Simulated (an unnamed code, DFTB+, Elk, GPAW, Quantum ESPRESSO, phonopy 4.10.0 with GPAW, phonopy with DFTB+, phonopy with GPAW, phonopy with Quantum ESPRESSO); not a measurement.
# CaBe3 (Fm-3m): zone-centre modes from displaced atoms, part 2 of 2

Aim: the zone-centre modes of CaBe3 (Fm-3m) from the forces on displaced atoms, in more than one program.

Quantum ESPRESSO 7.5; DFT PBE, plane waves, GBRV ultrasoft pseudopotentials (first level; the others are named where they enter).

So far. Step 5 (Force constants by phonopy, Quantum ESPRESSO PBE (own …): The lowest optical mode at Γ lies at 247 cm⁻¹. Step 6 (Forces on displaced atoms, GPAW PBE): The largest force components lie between 0.028 and 0.16 eV/Å.

The structure was built from a prototype and need not be the compound's stable phase.

### 7. Force constants by phonopy, GPAW PBE

Level of this step: DFT PBE, scalar-relativistic, plane waves, GPAW PAW setups (phonopy 4.10.0 with GPAW).

Contents of phonons.py:

```python
import numpy as np
import phonopy

ph = phonopy.load('phonopy_disp.yaml', produce_fc=False, is_nac=False)
f = np.load('forces.npy')
ph.forces = f - f.mean(axis=1, keepdims=True)
ph.produce_force_constants()
ph.symmetrize_force_constants()
ph.run_qpoints([[0, 0, 0]])
print('THz', np.round(ph.qpoints.frequencies[0], 3))
ph.set_irreps([0, 0, 0], degeneracy_tolerance=0.05)
ph.show_irreps()
```

Started as:

```bash
$ python phonons.py
```

Log:

```text
THz [-0.     0.     0.     7.474  7.474  7.474  7.754  7.754  7.754 13.517
 13.517 13.517]

-------------------------------
  Irreducible representations
-------------------------------
q-point: [0. 0. 0.]
Point group: m-3m
Point group at q-point: m-3m

Original rotation matrices:

     1         2         3         4         5         6
 --------  --------  --------  --------  --------  --------
  1  0  0  -1  0  0   1  1  1  -1 -1 -1   0  1  0   0 -1  0
  0  1  0   0 -1  0   0  0 -1   0  0  1   1  0  0  -1  0  0
  0  0  1   0  0 -1  -1  0  0   1  0  0  -1 -1 -1   1  1  1

     7         8         9        10        11        12
 --------  --------  --------  --------  --------  --------
  0  0 -1   0  0  1   0  0  1   0  0 -1  -1  0  0   1  0  0
  1  1  1  -1 -1 -1  -1 -1 -1   1  1  1   0 -1  0   0  1  0
  0 -1  0   0  1  0   1  0  0  -1  0  0   1  1  1  -1 -1 -1

    13        14        15        16        17        18
 --------  --------  --------  --------  --------  --------
 -1 -1 -1   1  1  1   0 -1  0   0  1  0   0  0  1   0  0 -1
  0  0  1   0  0 -1  -1  0  0   1  0  0   0  1  0   0 -1  0
  0  1  0   0 -1  0   0  0 -1   0  0  1  -1 -1 -1   1  1  1

    19        20        21        22        23        24
 --------  --------  --------  --------  --------  --------
 -1  0  0   1  0  0  -1 -1 -1   1  1  1   0 -1  0   0  1  0
  0  0 -1   0  0  1   1  0  0  -1  0  0   1  1  1  -1 -1 -1
  0 -1  0   0  1  0   0  0  1   0  0 -1  -1  0  0   1  0  0

    25        26        27        28        29        30
 --------  --------  --------  --------  --------  --------
  1  0  0  -1  0  0   1  1  1  -1 -1 -1   0  1  0   0 -1  0
 -1 -1 -1   1  1  1   0 -1  0   0  1  0   0  0  1   0  0 -1
  0  1  0   0 -1  0   0  0 -1   0  0  1   1  0  0  -1  0  0

    31        32        33        34        35        36
 --------  --------  --------  --------  --------  --------
  0  0 -1   0  0  1  -1 -1 -1   1  1  1   0 -1  0   0  1  0
[...]
37        38        39        40        41        42
 --------  --------  --------  --------  --------  --------
[...]
43        44        45        46        47        48
 --------  --------  --------  --------  --------  --------
[...]
Transformation matrix:

-0.500  0.000 -0.500
 0.000  0.500  0.500
 0.500  0.500  0.000

Rotation matrices after transformation matrix:

     E         i        C4        S4       C4^2       sgh
 --------  --------  --------  --------  --------  --------
[...]
C4        S4       C4^2       sgh       C2        sgd
 --------  --------  --------  --------  --------  --------
[...]
C4^2       sgh       C2        sgd       C3        S6
 --------  --------  --------  --------  --------  --------
[...]
C2        sgd       C3        S6        C4        S4
 --------  --------  --------  --------  --------  --------
[...]
C3        S6        C2        sgd       C3        S6
 --------  --------  --------  --------  --------  --------
[...]
C4        S4        C3        S6        C4        S4
 --------  --------  --------  --------  --------  --------
[...]
0  1  0   0 -1  0   0  0  1   0  0 -1   0  0  1   0  0 -1
  1  0  0  -1  0  0   1  0  0  -1  0  0   0 -1  0   0  1  0

    C3        S6        C2        sgd       C3        S6
 --------  --------  --------  --------  --------  --------
  0 -1  0   0  1  0  -1  0  0   1  0  0   0 -1  0   0  1  0
  0  0  1   0  0 -1   0  0  1   0  0 -1   0  0 -1   0  0  1
 -1  0  0   1  0  0   0  1  0   0 -1  0   1  0  0  -1  0  0

    C2        sgd       C3        S6        C4        S4
 --------  --------  --------  --------  --------  --------
 -1  0  0   1  0  0   0  1  0   0 -1  0   1  0  0  -1  0  0
  0  0 -1   0  0  1   0  0 -1   0  0  1   0  0 -1   0  0  1
  0 -1  0   0  1  0  -1  0  0   1  0  0   0  1  0   0 -1  0

Character table:

  1 (  -0.000): T1u
    ( 3,   0.0) ( 3, 180.0) ( 1,   0.0) ( 1, 180.0) ( 1, 180.0) ( 1,   0.0)
    ( 1,   0.0) ( 1, 180.0) ( 1, 180.0) ( 1,   0.0) ( 1, 180.0) ( 1,   0.0)
    ( 1, 180.0) ( 1,   0.0) ( 1, 180.0) ( 1,   0.0) ( 0,   0.0) ( 0,   0.0)
    ( 1, 180.0) ( 1,   0.0) ( 0,   0.0) ( 0,   0.0) ( 1,   0.0) ( 1, 180.0)
    ( 0,   0.0) ( 0,   0.0) ( 1, 180.0) ( 1,   0.0) ( 0,   0.0) ( 0,   0.0)
    ( 1,   0.0) ( 1, 180.0) ( 0,   0.0) ( 0,   0.0) ( 1,   0.0) ( 1, 180.0)
    ( 0,   0.0) ( 0,   0.0) ( 1, 180.0) ( 1,   0.0) ( 0,   0.0) ( 0,   0.0)
    ( 1, 180.0) ( 1,   0.0) ( 0,   0.0) ( 0,   0.0) ( 1,   0.0) ( 1, 180.0)

  4 (   7.474): T2g
    ( 3,   0.0) ( 3,   0.0) ( 1, 180.0) ( 1, 180.0) ( 1, 180.0) ( 1, 180.0)
    ( 1, 180.0) ( 1, 180.0) ( 1, 180.0) ( 1, 180.0) ( 1,   0.0) ( 1,   0.0)
    ( 1, 180.0) ( 1, 180.0) ( 1,   0.0) ( 1,   0.0) ( 0,   0.0) ( 0,   0.0)
    ( 1,   0.0) ( 1,   0.0) ( 0,   0.0) ( 0,   0.0) ( 1, 180.0) ( 1, 180.0)
    ( 0,   0.0) ( 0,   0.0) ( 1,   0.0) ( 1,   0.0) ( 0,   0.0) ( 0,   0.0)
    ( 1, 180.0) ( 1, 180.0) ( 0,   0.0) ( 0,   0.0) ( 1, 180.0) ( 1, 180.0)
    ( 0,   0.0) ( 0,   0.0) ( 1,   0.0) ( 1,   0.0) ( 0,   0.0) ( 0,   0.0)
    ( 1,   0.0) ( 1,   0.0) ( 0,   0.0) ( 0,   0.0) ( 1, 180.0) ( 1, 180.0)

  7 (   7.754): T1u
[...]
10 (  13.517): T1u
    ( 3,   0.0) ( 3, 180.0) ( 1,   0.0) ( 1, 180.0) ( 1, 180.0) ( 1,   0.0)
    ( 1,   0.0) ( 1, 180.0) ( 1, 180.0) ( 1,   0.0) ( 1, 180.0) ( 1,   0.0)
    ( 1, 180.0) ( 1,   0.0) ( 1, 180.0) ( 1,   0.0) ( 0,   0.0) ( 0,   0.0)
    ( 1, 180.0) ( 1,   0.0) ( 0,   0.0) ( 0,   0.0) ( 1,   0.0) ( 1, 180.0)
    ( 0,   0.0) ( 0,   0.0) ( 1, 180.0) ( 1,   0.0) ( 0,   0.0) ( 0,   0.0)
    ( 1,   0.0) ( 1, 180.0) ( 0,   0.0) ( 0,   0.0) ( 1,   0.0) ( 1, 180.0)
    ( 0,   0.0) ( 0,   0.0) ( 1, 180.0) ( 1,   0.0) ( 0,   0.0) ( 0,   0.0)
    ( 1, 180.0) ( 1,   0.0) ( 0,   0.0) ( 0,   0.0) ( 1,   0.0) ( 1, 180.0)
```

Worked out from the results:

```
highest optical zone-centre mode (no LO-TO term) : 450.9 cm⁻¹
lowest optical zone-centre mode                  : 249.3 cm⁻¹
```

No LO-TO term; unit eigenvectors of the mass-weighted matrix. Modes at Γ, with each element's share of the kinetic energy:

| mode | frequency (cm⁻¹) | symmetry | Ca % | Be % |
| --- | --- | --- | --- | --- |
| 1 | 0.0 | T1u | 60 | 40 |
| 2 | 0.0 | T1u | 60 | 40 |
| 3 | 0.0 | T1u | 60 | 40 |
| 4 | 249.3 | T2g | 0 | 100 |
| 5 | 249.3 | T2g | 0 | 100 |
| 6 | 249.3 | T2g | 0 | 100 |
| 7 | 258.7 | T1u | 5 | 95 |
| 8 | 258.7 | T1u | 5 | 95 |
| 9 | 258.7 | T1u | 5 | 95 |
| 10 | 450.9 | T1u | 35 | 65 |
| 11 | 450.9 | T1u | 35 | 65 |
| 12 | 450.9 | T1u | 35 | 65 |

Displacements in mode 6 (249.3 cm⁻¹), the largest set to 1:
```
Ca1  0.00  0.00  0.00
Be2  0.00  0.00  0.00
Be3  0.00  0.10 -1.00
Be4  0.00 -0.10  1.00
```

Displacements in mode 11 (450.9 cm⁻¹), the largest set to 1:
```
Ca1  0.00 -0.01  0.50
Be2  0.00  0.00 -0.22
Be3  0.00  0.02 -1.00
Be4  0.00  0.02 -1.00
```

The highest optical mode goes from 450.0 cm⁻¹ in the first level to 450.9 cm⁻¹ in the same cell.

### 8. The two compared: Quantum ESPRESSO PBE GBRV ultrasoft 45 (own cell) and GPAW PBE 650

Modes are matched by rank at each shared wavevector, so modes of unlike symmetry can be paired where their order differs.

Numbers from this step:

```
root-mean-square difference : 1.89 cm⁻¹
largest difference          : 2.34 cm⁻¹
```

Mode numbers are those of the first run; the acoustic modes at Γ are left out. Frequencies side by side, by row:

| q (reciprocal lattice) | mode | Quantum ESPRESSO PBE GBRV ultrasoft 45 (own cell) (cm⁻¹) | GPAW PBE 650 (cm⁻¹) |
| --- | --- | --- | --- |
| 0 0 0 | 4 | 247 | 249.3 |
| 0 0 0 | 5 | 247 | 249.3 |
| 0 0 0 | 6 | 247 | 249.3 |
| 0 0 0 | 7 | 256.6 | 258.7 |
| 0 0 0 | 8 | 256.6 | 258.7 |
| 0 0 0 | 9 | 256.6 | 258.7 |
| 0 0 0 | 10 | 450 | 450.9 |
| 0 0 0 | 11 | 450 | 450.9 |
| 0 0 0 | 12 | 450 | 450.9 |

The largest difference on the solved modes is 2.3 cm⁻¹, 0.52 % of the first level's highest frequency.

### 9. Forces on displaced atoms, Elk PBE

An all-electron basis needs no pseudopotential; its forces carry a basis error. Each shift is made both ways, which removes forces left at rest.

This step: DFT PBE, all-electron LAPW, scalar-relativistic valence (Elk 11.2.3 (patched)).

Contents of forces.py:

```python
import os
import numpy as np
from ase.io import read, write
from ase.calculators.elk import ELK, ElkProfile
from glob import glob

def calculator(label):
    return ELK(profile=ElkProfile(command='elk', sppath=os.path.abspath('species') + '/'), directory=label, tasks=[0], xctype=20, ngridk=np.array((12, 12, 12)),
               rgkmax=7.0, gmaxvr=14.0, lmaxo=8, lmaxapw=10, stype=3, swidth=0.00367, epspot=1e-8, epsengy=1e-6, maxscl=200, mixtype=3, nempty=6)

forces = []
for name in sorted(glob('POSCAR-*')):
    atoms = read(name, format='vasp')
    atoms.calc = calculator(name.replace('POSCAR', 'disp'))
    forces.append(atoms.get_forces())
    print(name, 'energy', round(atoms.get_potential_energy(), 6), 'eV  largest force', round(float(abs(forces[-1]).max()), 5), 'eV/A', flush=True)
np.save('forces.npy', np.array(forces))
```

Contents of POSCAR:

```
Ca Be
 1.0000000000000000
    -3.0273252000000008    0.0000000000000000    3.0273252000000008
     0.0000000000000000    3.0273252000000013    3.0273252000000008
    -3.0273252000000008    3.0273252000000008    0.0000000000000000
 Ca  Be 
   1   3
Direct
 -0.0000000000000000  0.0000000000000000 -0.0000000000000000
  0.5000000000000000  0.4999999999999999  0.5000000000000000
  0.7500000000000001  0.7500000000000000  0.7500000000000001
  0.2500000000000000  0.2500000000000000  0.2500000000000000
```

Contents of displace.py:

```python
import phonopy
from phonopy.interface.calculator import read_crystal_structure, write_supercells_with_displacements

cell, info = read_crystal_structure('POSCAR', interface_mode='vasp')
ph = phonopy.Phonopy(cell, supercell_matrix=[1, 1, 1], primitive_matrix='P')
ph.generate_displacements(distance=0.03, is_plusminus=True)
write_supercells_with_displacements('vasp', ph.supercell, ph.supercells_with_displacements)
ph.save('phonopy_disp.yaml')
print(len(ph.supercells_with_displacements), 'displaced supercells of', len(ph.supercell), 'atoms')
```

Started as:

```bash
$ python displace.py
$ OMP_NUM_THREADS=2 python forces.py
```

Log:

```text
POSCAR-001 energy -19718.178394 eV  largest force 0.23684 eV/A
POSCAR-002 energy -19718.178392 eV  largest force 0.23718 eV/A
POSCAR-003 energy -19718.182479 eV  largest force 0.04393 eV/A
```

The run was cut off at its time limit.

The time allotted to this level ran out, so this level gives no phonons.

### 10. All levels side by side

Results are set side by side.

Optical modes at the zone centre, no LO-TO term. Levels:

| level | volume (Å³/atom) | highest (cm⁻¹) | median (cm⁻¹) | lowest optical (cm⁻¹) | imaginary modes |
| --- | --- | --- | --- | --- | --- |
| Quantum ESPRESSO PBE GBRV ultrasoft 45 (own cell) | 13.87 | 450 | 256.6 | 247 | 0 |
| GPAW PBE 650 | 13.87 | 450.9 | 258.7 | 249.3 | 0 |

The highest mode spans 450.0 to 450.9 cm⁻¹ over the rows.

### 11. Results

```yaml
space_group_after_relaxation: Fm-3m
highest_and_lowest_optical_mode_quantum_espresso_pbe_gbrv_ultrasoft_45_own_cell: 450 and 247 cm⁻¹
highest_and_lowest_optical_mode_gpaw_pbe_650: 451 and 249 cm⁻¹
highest_optical_zone_centre_mode_no_lo_to_term_first_level: 450.0 cm⁻¹
```

**Reading.** With Quantum ESPRESSO PBE the optical modes of CaBe3 at the zone centre run from 247 to 450 cm⁻¹, so it is stable at Γ. In the first level's cell, GPAW PBE 650 misses Quantum ESPRESSO PBE GBRV ultrasoft 45 by 0.42 % of its highest frequency (root mean square). Where modes are paired by rank, a crossing of modes can hide larger changes than these shares show. Run on this crystal but set aside and not shown: DFTB+ GFN1-xTB (far from the first level; it missed the first level by 669 % in the root mean square). No phonons were obtained from Elk PBE. No row of the table has an imaginary mode at the zone centre; other wavevectors were not solved. These are harmonic frequencies at zero temperature: anharmonic shifts and linewidths and thermal expansion are left out. In a metal the frequencies hang on the k mesh and the smearing, most of all near Kohn anomalies. The structure is a hypothetical one, built on a prototype. The electrons are smeared by 0.1 eV in the forces, which acts like an electron temperature; in a metal or semimetal, modes can move by several per cent with it and with the k mesh.

[Host names and launcher messages were left out of these logs when they were recorded.]

[Logs are printed without paths, hosts, clocks, repeated set-up lines and the standing remarks that a program may print on its own settings, such as how far it seeks lower states.]

[Hosts, paths, dates, database ids (printed as entryN), source tags and the programs' standing remarks are cut or masked in the printed files.]
